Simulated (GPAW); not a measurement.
TiO2 (1T monolayer), treated twice.

The cell holds 3 atoms: 1 Ti and 2 O. Cell: a = 2.984 Å, b = 2.984 Å, c = 13.600 Å, α = 90.0°, β = 90.0°, γ = 120.0°. Vacuum lies along c.

```xyz
3
Lattice="2.9842 0.0000 0.0000 -1.4921 2.5844 0.0000 0.0000 0.0000 13.6000" Properties=species:S:1:pos:R:3
Ti    0.0000    0.0000    6.8000
O     0.0000    1.7229    7.7712
O     1.4921    0.8615    5.8288
```

The structure was relaxed with PBE. The runs that relaxed it are not among those shown.

The first (GPAW, one-shot HSE06 on PBE, PAW, 12×12×1 mesh, static) moved the gap on the mesh from 2.75 eV to 5.26 eV.

Question: What gap does the second give (GPAW, G0W0 on PBE, PAW, 12×12×1 mesh, 79 bands, screening to 48 eV, full frequency, Hilbert transform)?

5.59 eV, that is +0.32 eV from the first. The hybrid holds a fixed share of exchange, while G0W0 computes the screening of this system.

These stock PAW sets were not made for GW.

In the G0W0 run levels were corrected at 2 k points alone, so a gap called «on the mesh» is the least over those, and an edge elsewhere would be missed.

Measured cost of this study's runs, whether or not they are used above (GPAW, TiO2, 3 atoms, k-mesh 12×12×1, cutoff 600 eV), all on 8 MPI ranks of Arm Neoverse V1, shared host:

| run | level | bands | screening cutoff | frequencies | wall time |
| --- | --- | --- | --- | --- | --- |
| SCF | PBE | – | – | – | 8.8 s |
| states at fixed density | PBE | 180 | – | – | 99 s |
| G0W0 | PBE | 79 | 48 eV | full frequency | 3.4 min |
| hybrid levels | HSE06 on PBE | – | – | – | 5.1 s |

Each time is that of one step. Some steps read the files of earlier runs, which need not all be listed here.

[Paths, hosts, dates, memory and timing lines, banners, echoed tables and standing remarks are left out of the program output.]

[Logs are printed without paths, hosts, clocks, repeated set-up lines and the standing remarks that a program may print on its own settings, such as how far it seeks lower states.]

[Runs of the session that timed out or met a known fault of the program may be left out.]

[Hosts, paths, dates, database ids (printed as entryN), source tags and the programs' standing remarks are cut or masked in the printed files.]
